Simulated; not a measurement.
Consider NiI2 (1T sheet).

The cell holds 3 atoms: 1 Ni and 2 I. Its edges and angles: a = 3.858 Å, b = 3.858 Å, c = 30.653 Å, α = 90.0°, β = 90.0°, γ = 120.0°. Vacuum lies along c.

```
Ni I
1.0
     2.72826    0.00000   -2.72826
    -2.72826    2.72826    0.00000
    17.69778   17.69778   17.69778
Ni I
1 2
Direct
  0.00000 0.00000 0.31688
  0.33333 0.66667 0.36614
  0.66667 0.33333 0.26762
```

The structure was relaxed with PBE. The structure was generated from a model, not taken from a measurement. The runs that relaxed it are not among those shown. The program's search for lower electronic states was switched off, so nothing shows that the state found is the lowest. Spin-orbit coupling is left out unless a run names it. PAW set soft_2, made with PBE.

A constrained-RPA run (non-magnetic PBE; Ni eg, bands v1 to c1, 6×6×1 mesh, medium accuracy) builds 2 functions on bands 0.91 eV wide, with 2.0 electrons in the window. The bare on-site interaction is 11.6 eV and the bare J 0.47 eV.

Q: Estimate U, U′ and J.

On the Ni eg shell, U = 2.24 eV (19 % of the bare value), U′ = 1.68 eV, J = 0.28 eV.

The parent state is non-magnetic and the interaction static (zero frequency); U depends on the window and the orbitals, so it belongs to this model alone.

The run (SCF and constrained RPA, PBE, NiI2, 3 atoms, k-mesh 6×6×1, cutoff 420 eV, screening k-mesh 6×6×1) took 5.6 min on 4 threads of Arm Neoverse V1, shared host.

[Paths, hosts, dates, memory and timing lines, banners, echoed tables and standing remarks are left out of the program output.]

[Logs are printed without paths, hosts, clocks, repeated set-up lines and the standing remarks that a program may print on its own settings, such as how far it seeks lower states.]

[Runs of the session that timed out or met a known fault of the program may be left out.]

[Hosts, paths, dates, database ids (printed as entryN), source tags and the programs' standing remarks are cut or masked in the printed files.]
